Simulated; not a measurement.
# Screened interactions in WF3 (honeycomb trihalide sheet)

Wanted: the parameters of a Hubbard-Kanamori model for WF3 (honeycomb trihalide sheet).

Program: an electronic-structure code. Level of theory: non-magnetic PBEsol, then constrained RPA, plane waves, PAW. Results are calculated unless marked as measured.

**1. Starting point**

The cell holds 8 atoms: 2 W and 6 F. Cell: a = 4.548 Å, b = 4.548 Å, c = 28.448 Å, α = 90.0°, β = 90.0°, γ = 120.0°. Vacuum lies along c.

The structure was relaxed with PBEsol. The structure was generated from a model, not taken from a measurement. The runs that relaxed it are not among those shown. The program's search for lower electronic states was switched off, so nothing shows that the state found is the lowest. Spin-orbit coupling is left out unless a step names it. The default PAW set here is soft_2. Its files were made with PBE. The Coulomb interaction is cut off across the vacuum.

**2. PBEsol bands and orbital weights**

This step: DFT, PBEsol, plane waves, PAW.

input.yaml reads:

```yaml
crystal:
  lattice:
    - [3.71363251, -1.85681626, 1.85681626]
    - [-1.85681626, -1.85681626, -3.71363251]
    - [16.42446046, 16.42446046, -16.42446046]
  atoms:
    - { symbol: W, position: [0.3333333333, 0.6666666667, 0.3220613049] }
    - { symbol: W, position: [0.6666666667, 0.3333333333, 0.3220613049] }
    - { symbol: F, position: [0.3278392786, 0.0, 0.3702333982] }
    - { symbol: F, position: [0.0, 0.3278392786, 0.3702333982] }
    - { symbol: F, position: [0.6721607214, 0.6721607214, 0.3702333982] }
    - { symbol: F, position: [0.6721607214, 0.0, 0.2738892115] }
    - { symbol: F, position: [0.0, 0.6721607214, 0.2738892115] }
    - { symbol: F, position: [0.3278392786, 0.3278392786, 0.2738892115] }
  periodic: [true, true, false]
kpoints:
  mp_grid: { grid: [6, 6, 1] }
  band_path:
    path:
      - [0.0, 0.0, 0.0]
      - [0.5, 0.0, 0.0]
      - [0.33333333, 0.33333333, 0.0]
      - [0.0, 0.0, 0.0]
    npoints: 10
hamiltonian:
  xc: pbesol
scf:
  occupations: { method: gaussian, width: 0.08 }
  n_extra_bands: 24
  max_iter: 150
  lower_state_search: "off"
output:
  eigenvalues: true
  forces: true
  stress: true
  fatbands: true
  write_density: true
  write_potential: true
  elf: true
  volumetric_format: npy
```

Command:

```console
> dft run input.yaml --threads 8 --pin off --max-ram 14745MiB --backend cpu --events-out ev --progress --plain --runs-dir out
```

Numbers of over 12 decimals in the logs are rounded to 6 here.

Log:

```text
Warning: crystal.periodic: the lattice vector that does not repeat stood 1e-7° off the slab's normal, 28.448 Å along it as the deck builds it. The run solves the slab on a vector along the normal, 28.448 Å long, with every atom where it was (on the deck's vector they left 25.71 Å outside them, and the widest stretch free of ions among them is 1.37 Å). A fractional position that the run reports is one of the run's cel [...]
crystal.periodic: the lattice vector that does not repeat stood 1e-7° off the slab's normal, 28.448 Å along it as the deck builds it. The run solves the slab on a vector along the normal, 28.448 Å long, with every atom where it was (on the deck's vector they left 25.71 Å outside them, and the widest stretch free of ions among them is 1.37 Å). A fractional position that the run reports is one of the run's cell, which  [...]
scf.n_extra_bands = 24 over 35 filled bands (N_el = 70.0): the run solves 59 bands
Engine: dft, aarch64-unknown-linux-gnu
Pseudopotentials: kind: paw
Pseudopotential: W, paw, valence charge 14, recommended cutoff 420 eV (normal), W.paw
Pseudopotential: F, paw, valence charge 7, recommended cutoff 420 eV (normal), F.paw
Functional definition: PBEsol
  exchange = pbesol_x
  correlation = pbesol_c
Crystal: 8 atoms, lattice volume = 509.649 Å³
Basis set: ecut = 420 eV, 10037 PW (Γ), exchange–correlation on 64×64×384 points (8 copies of the dense FFT grid, shifted against one another)
Bands: 59, of which v1, the nominal top of the filled ones, is band 35 counted from 1 (34 counted from 0)
Symmetry: 12 space group operations
Space group: P-31m (ITA 162), of the structure as read, at distance tolerance 8.0e-5 Å
k-points: 7 of 36
Non-local potential: W, projectors of the file, l = 0: 3, l = 1: 2, l = 2: 2, l = 3: 1
Non-local potential: F, projectors of the file, l = 0: 2, l = 1: 2, l = 2: 1
PAW form: soft (Blöchl's): semilocal exchange-correlation on the pseudo side does not see the compensation charge
PAW frozen core: W, regenerated for the run's functional, and the local potential with it (the file was generated under x = pbe(κ = 0.804, μ = 0.219515), c = pbe(β = 0.066725))
PAW frozen core: F, regenerated for the run's functional, and the local potential with it (the file was generated under x = pbe(κ = 0.804, μ = 0.219515), c = pbe(β = 0.066725))
PAW one-centre angular grid: W, 590 points (default); XC on 64 Gauss nodes
PAW one-centre angular grid: F, 110 points (default); XC on 64 Gauss nodes
Initial density: superposition of atomic densities (neutral atoms: chi_scale 0, normalization atom), corrected by the library's trained network
Initial wavefunctions: pseudopotential atomic-orbital guess
Functional: x = pbesol(κ = 0.804, μ = 0.123457), c = pbesol(β = 0.046)
SCF iter   1: F=—  HF=-25316.086879 eV  |F-HF|=—  |Δ(HF+E_count)|=         —  Δρ=8.74e-3  dr2=2.48e-1  ethr=1.77e-3  ⟨swp⟩=12.1  Hψ=3093  notcnv=0  defer=46
preconditioner: auto → Resta (q_TF=auto, 1.960 Å⁻¹)  ε∞=1.5  [insulator: Δε(μ)=0.505 eV  Ē_g=17.389 eV  σ=0.080 eV  W_gap=1.00  n_scr=82 (ndim 8)  ℏωp=12.1 eV  f_vac=0.800  D(μ)=0.00/eV (n_scr^D=0)  ε∞_Penn≈1.5  vacuum switching on, ρ_ref=2.2e-2 e/Å³]
SCF iter   2: F=—  HF=-25316.030668 eV  |F-HF|=—  |Δ(HF+E_count)|=   5.62e-2  Δρ=3.54e-3  dr2=5.72e-2  ethr=3.54e-4  ⟨swp⟩=3.6  Hψ=863  notcnv=0  defer=102
SCF iter   3: F=—  HF=-25316.022697 eV  |F-HF|=—  |Δ(HF+E_count)|=   7.97e-3  Δρ=2.17e-3  dr2=1.77e-2  ethr=8.17e-5  ⟨swp⟩=2.3  Hψ=635  notcnv=0  defer=102
SCF iter   4: F=—  HF=-25316.020193 eV  |F-HF|=—  |Δ(HF+E_count)|=   2.50e-3  Δρ=4.47e-4  dr2=4.80e-4  ethr=2.53e-5  ⟨swp⟩=3.6  Hψ=857  notcnv=0  defer=112
SCF iter   5: F=—  HF=-25316.020403 eV  |F-HF|=—  |Δ(HF+E_count)|=   2.11e-4  Δρ=1.09e-4  dr2=4.28e-5  ethr=6.86e-7  ⟨swp⟩=3.9  Hψ=766  notcnv=0  defer=112
SCF iter   6: F=—  HF=-25316.020615 eV  |F-HF|=—  |Δ(HF+E_count)|=   2.12e-4  Δρ=1.23e-5  dr2=3.63e-7  ethr=6.12e-8  ⟨swp⟩=2.4  Hψ=553  notcnv=0  defer=112
SCF iter   7: F=-25316.020616 eV  HF=-25316.020616 eV  |F-HF|=4.83e-8  |Δ(HF+E_count)|=   6.67e-7  Δρ=2.99e-6  dr2=1.84e-8  ethr=1.43e-10  ⟨swp⟩=44.6  Hψ=6917  notcnv=0
SCF 1 converged in 7 iterations: F = -25316.020616 eV  dr2 = 1.84e-8
  greatest PAW one-centre occupation: 1.000 electrons in one spin orbital (limit 2), on the W atom at site 1 (counted from 0), in its partial waves of l = 0
NSCF: frozen V_eff on 31 k-points
WARN: The output density's exchange-correlation potential varies sharply where the density is thin. Do not read a vacuum level from v_tot or v_xc, or from such a field of the output density. On a cell that repeats whose density bears no net charge and no dipole along the vacuum's axis use v_es (v_loc + v_h of the components); under efield.dipole_correction with no amplitude use v_es + v_field, which holds any externa [...]
SCF converged after 7 iterations
Free energy (F): -25316.020616 eV
Harris-Foulkes:  -25316.020616 eV  (|F-HF|=4.83e-8)
Internal energy: -25316.020616 eV  (E = F + TS)
E sigma→0 (E₀):  -25316.020616 eV
Entropy (-TS):   -0.000000 eV (-0.000 meV/atom)
Fermi energy:    -5.764150 eV
--- Per-component energies (eV) ---
  E_band       = -1736.595269
  E_kinetic    = 2137.461902
  E_local      = -148402.092600  (includes V_loc(G=0)·N_el)
  E_nonlocal   = 450.087610
  E_hartree    = 72903.365540
  E_xc         = -998.101274
  E_vxc        = -1080.402232  (∫ρ·V_xc dr)
  E_paw        = -18033.375276  (= ΣΔE_a)
  E_vpaw       = -648.392235  (= ΣTr[D̂ρ^β])
  E_aug_tail   = 0.012210  (compensation charges beyond the density's cutoff)
  E_ewald      = 66625.923032
  E_core_change = 0.698240  (= ΣΔE_core)
  E_smearing   = -0.000000  (= −TS)
  E_closure    = -0.000000  (closes the sum)
  Σ components = -25316.020616   (vs F -25316.020616, Δ=0.00e0)
--- Forces (eV/Å), atoms counted from 1 ---
  atom   1  W      0.00000000    -0.00000000    -0.00000000
  atom   2  W     -0.00000000     0.00000000     0.00000000
  atom   3  F     -0.00075671    -0.00005122     0.00005122
  atom   4  F     -0.00005122    -0.00005122     0.00075671
  atom   5  F     -0.00005122    -0.00075671     0.00005122
  atom   6  F      0.00075671     0.00005122    -0.00005122
  atom   7  F      0.00005122     0.00005122    -0.00075671
  atom   8  F      0.00005122     0.00075671    -0.00005122
  max |Σ_I F_I| component: 3.70e-17 eV/Å
--- 2D stress c σ (N/m, compression-positive) ---
       -0.007980       0.003990      -0.003990
        0.003990      -0.007980      -0.003990
       -0.003990      -0.003990      -0.007980
  P = ½ c Tr σ = -0.0120 N/m
--- Band table (eV; the first three rows and the last of 7) ---
  k-point 0: bands = [... 31 lower, -10.7987, -7.1782, -6.0254, -6.0254, -5.5029, -5.5029, -3.0527, -2.7092, ... 20 higher]
  k-point 1: bands = [... 31 lower, -10.8768, -7.3223, -6.5570, -6.5492, -4.9002, -4.8986, -3.0034, -2.3259, ... 20 higher]
  k-point 2: bands = [... 31 lower, -10.9955, -7.7322, -7.0444, -7.0131, -4.2690, -4.2181, -2.7891, -2.4851, ... 20 higher]
  k-point 6: bands = [... 31 lower, -11.0723, -7.7318, -7.5730, -7.5730, -3.7512, -3.7512, -2.5864, -2.4454, ... 20 higher]
  ° read free of the cell's end (the report's vacuum.weakly_bound_levels)
```

The job ended after 9.6 s (8 threads of Arm Neoverse V2, shared host; peak memory 1.5 GiB; 74 s of CPU time).

This step gave:

- filled bands: 35
- gap: 0.5225 eV
- valence top at: Γ
- conduction bottom at: Γ
- least direct gap: 0.5225 eV

The gap is direct, at Γ.

The electronic bands at the labelled points (eV, zero at the Fermi level):

```tsv
point	band 32	band 33	band 34	band 35	band 36	band 37	band 38	band 39
Γ	-5.03	-1.41	-0.26	-0.26	0.26	0.26	2.71	3.05
halfway	-5.18	-1.74	-1.07	-1.06	1.22	1.23	2.84	3.34
M	-5.28	-2.25	-1.46	-1.39	1.70	1.84	3.21	3.25
halfway	-5.26	-2.15	-1.62	-1.56	1.84	1.94	3.21	3.25
K	-5.31	-1.97	-1.81	-1.81	2.01	2.01	3.18	3.32
halfway	-5.22	-1.78	-1.32	-1.11	1.39	1.40	2.89	3.25
Γ	-5.03	-1.41	-0.26	-0.26	0.26	0.26	2.71	3.05
```

Of the projections kept (W 5d, F 2p), the largest for each band there; the rest of the weight can lie on other orbitals:

```tsv
point	band 32	band 33	band 34	band 35	band 36	band 37	band 38	band 39
Γ	F 2p 0.98	W 5d 0.56	W 5d 0.84	W 5d 0.84	W 5d 0.77	W 5d 0.77	W 5d 0.85	W 5d 0.13
M	F 2p 0.99	W 5d 0.75	W 5d 0.70	W 5d 0.75	W 5d 0.75	W 5d 0.89	W 5d 0.86	W 5d 0.70
K	F 2p 0.98	W 5d 0.64	W 5d 0.82	W 5d 0.82	W 5d 0.77	W 5d 0.77	W 5d 0.67	W 5d 0.92
Γ	F 2p 0.98	W 5d 0.56	W 5d 0.84	W 5d 0.84	W 5d 0.77	W 5d 0.77	W 5d 0.85	W 5d 0.13
```

Electrostatic potential energy in the ca plane at fractional y = 0.328, with atoms of W and F within 0.2 Å of it. With pseudopotentials it is smooth inside the atoms' cores, unlike the true potential.

Ten even steps from '0' (-51 eV) to '9' (0 eV), each cell a mean:
```
99999999999999999999998777600389999999999999
99999999999999999999986434666899999999999999
99999999999999999999873000378999999999999999
99999999999999999999861000168999999999999999
99999999999999999999871000168999999999999999
99999999999999999999874101579999999999999999
99999999999999999996336656789999999999999999
99999999999999999982005888899999999999999999
99999999999999999983016888899999999999999999
99999999999999999998568888888999999999999999
99999999999999999999998888732699999999999999
99999999999999999999998888500289999999999999
```
Columns run along c (16.0 Å, from fractional 0.02 to 0.58 of the cell; values clipped at the 3rd and 97th percentile), rows up along a (4.5 Å). Atoms in or near the plane, at fractional coordinates: W at (0.32, 0.67), F at (0.37, 0.00), F at (0.27, 0.33).

Valence density in the ca plane at fractional y = 0.328, with atoms of W and F within 0.2 Å of it. It is the smooth field of the valence electrons, not physical close to the nuclei.

Values in units of 1e0 e/Å³, 7 rows by 16 columns, each cell a mean:
```
0.0 0.0 0.0 0.0 0.0 0.0 0.0 0.1 0.5 1.2 3.7 0.1 0.0 0.0 0.0 0.0
0.0 0.0 0.0 0.0 0.0 0.0 0.0 0.2 3.0 2.2 0.3 0.0 0.0 0.0 0.0 0.0
0.0 0.0 0.0 0.0 0.0 0.0 0.0 0.2 3.7 3.0 0.1 0.0 0.0 0.0 0.0 0.0
0.0 0.0 0.0 0.0 0.0 0.0 0.1 1.5 1.3 0.9 0.1 0.0 0.0 0.0 0.0 0.0
0.0 0.0 0.0 0.0 0.0 0.0 0.4 7.6 0.8 0.2 0.1 0.0 0.0 0.0 0.0 0.0
0.0 0.0 0.0 0.0 0.0 0.0 0.1 2.1 0.4 0.3 0.5 0.0 0.0 0.0 0.0 0.0
0.0 0.0 0.0 0.0 0.0 0.0 0.0 0.1 0.2 1.4 5.9 0.1 0.0 0.0 0.0 0.0
```
Columns run along c (16.0 Å, from fractional 0.02 to 0.58 of the cell), rows up along a (4.5 Å). Atoms in or near the plane, at fractional coordinates: W at (0.32, 0.67), F at (0.37, 0.00), F at (0.27, 0.33).

(Part 1 of 2 ends here.)

[Paths, hosts, dates, memory and timing lines, banners, echoed tables and standing remarks are left out of the program output.]

[Logs are printed without paths, hosts, clocks, repeated set-up lines and the standing remarks that a program may print on its own settings, such as how far it seeks lower states.]

[Runs of the session that timed out or met a known fault of the program may be left out.]

[Hosts, paths, dates, database ids (printed as entryN), source tags and the programs' standing remarks are cut or masked in the printed files.]
